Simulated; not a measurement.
Entries from a set of simulations; values are calculated unless marked as measured.

**5-layer 1T-PtSe2 (AA) in a perpendicular field**

The cell holds 15 atoms: 10 Se and 5 Pt. Its edges and angles: a = 3.757 Å, b = 3.757 Å, c = 40.052 Å, α = 90.0°, β = 90.0°, γ = 120.0°. Regions: layer 1: 1T-PtSe2, 3 atoms (2 Se and 1 Pt); layer 2: 1T-PtSe2, 3 atoms (2 Se and 1 Pt); layer 3: 1T-PtSe2, 3 atoms (2 Se and 1 Pt); layer 4: 1T-PtSe2, 3 atoms (2 Se and 1 Pt); layer 5: 1T-PtSe2, 3 atoms (2 Se and 1 Pt). Vacuum lies along c.

```
method                                     : plane-wave DFT, PBE-D3(BJ), built-in PAW (and 1 further level or step)
program                                    : unnamed code
settings of one run                        : cutoff 420 eV, 12×12×1 k-mesh, Fermi-Dirac occupations, smearing width 0.02585 eV, 5 layers, stack 5-layer 1T-PtSe2 (AA), PAW set soft 2
cost                                       : 6 runs, 47 min in all on 4 threads of Arm Neoverse N1, shared host (the runs of this entry)
notes                                      : The program’s warnings: xc potential rough in thin density. The main runs have no spin polarisation; a magnetic state could lie lower and would change these results. Spin-orbit coupling is left out, which matters for the bands of elements this heavy.
gap without field                          : none
work function, upper face                  : 4.72 eV
equivalent conductor thickness, atoms held : 24.1 Å
```

The induced dipole equals that of a perfect conductor 24.06 Å thick, while the outer atoms lie 22.05 Å apart. There is no gap over 0.03 eV, with or without the field.

[Logs are printed without paths, hosts, clocks, repeated set-up lines and the standing remarks that a program may print on its own settings, such as how far it seeks lower states.]

[Hosts, paths, dates, database ids (printed as entryN), source tags and the programs' standing remarks are cut or masked in the printed files.]

[Maps of the electrostatic potential energy from the program leave out the sawtooth potential of an applied field or a dipole correction, so their vacuum need not be flat; planar profiles and work functions include it.]
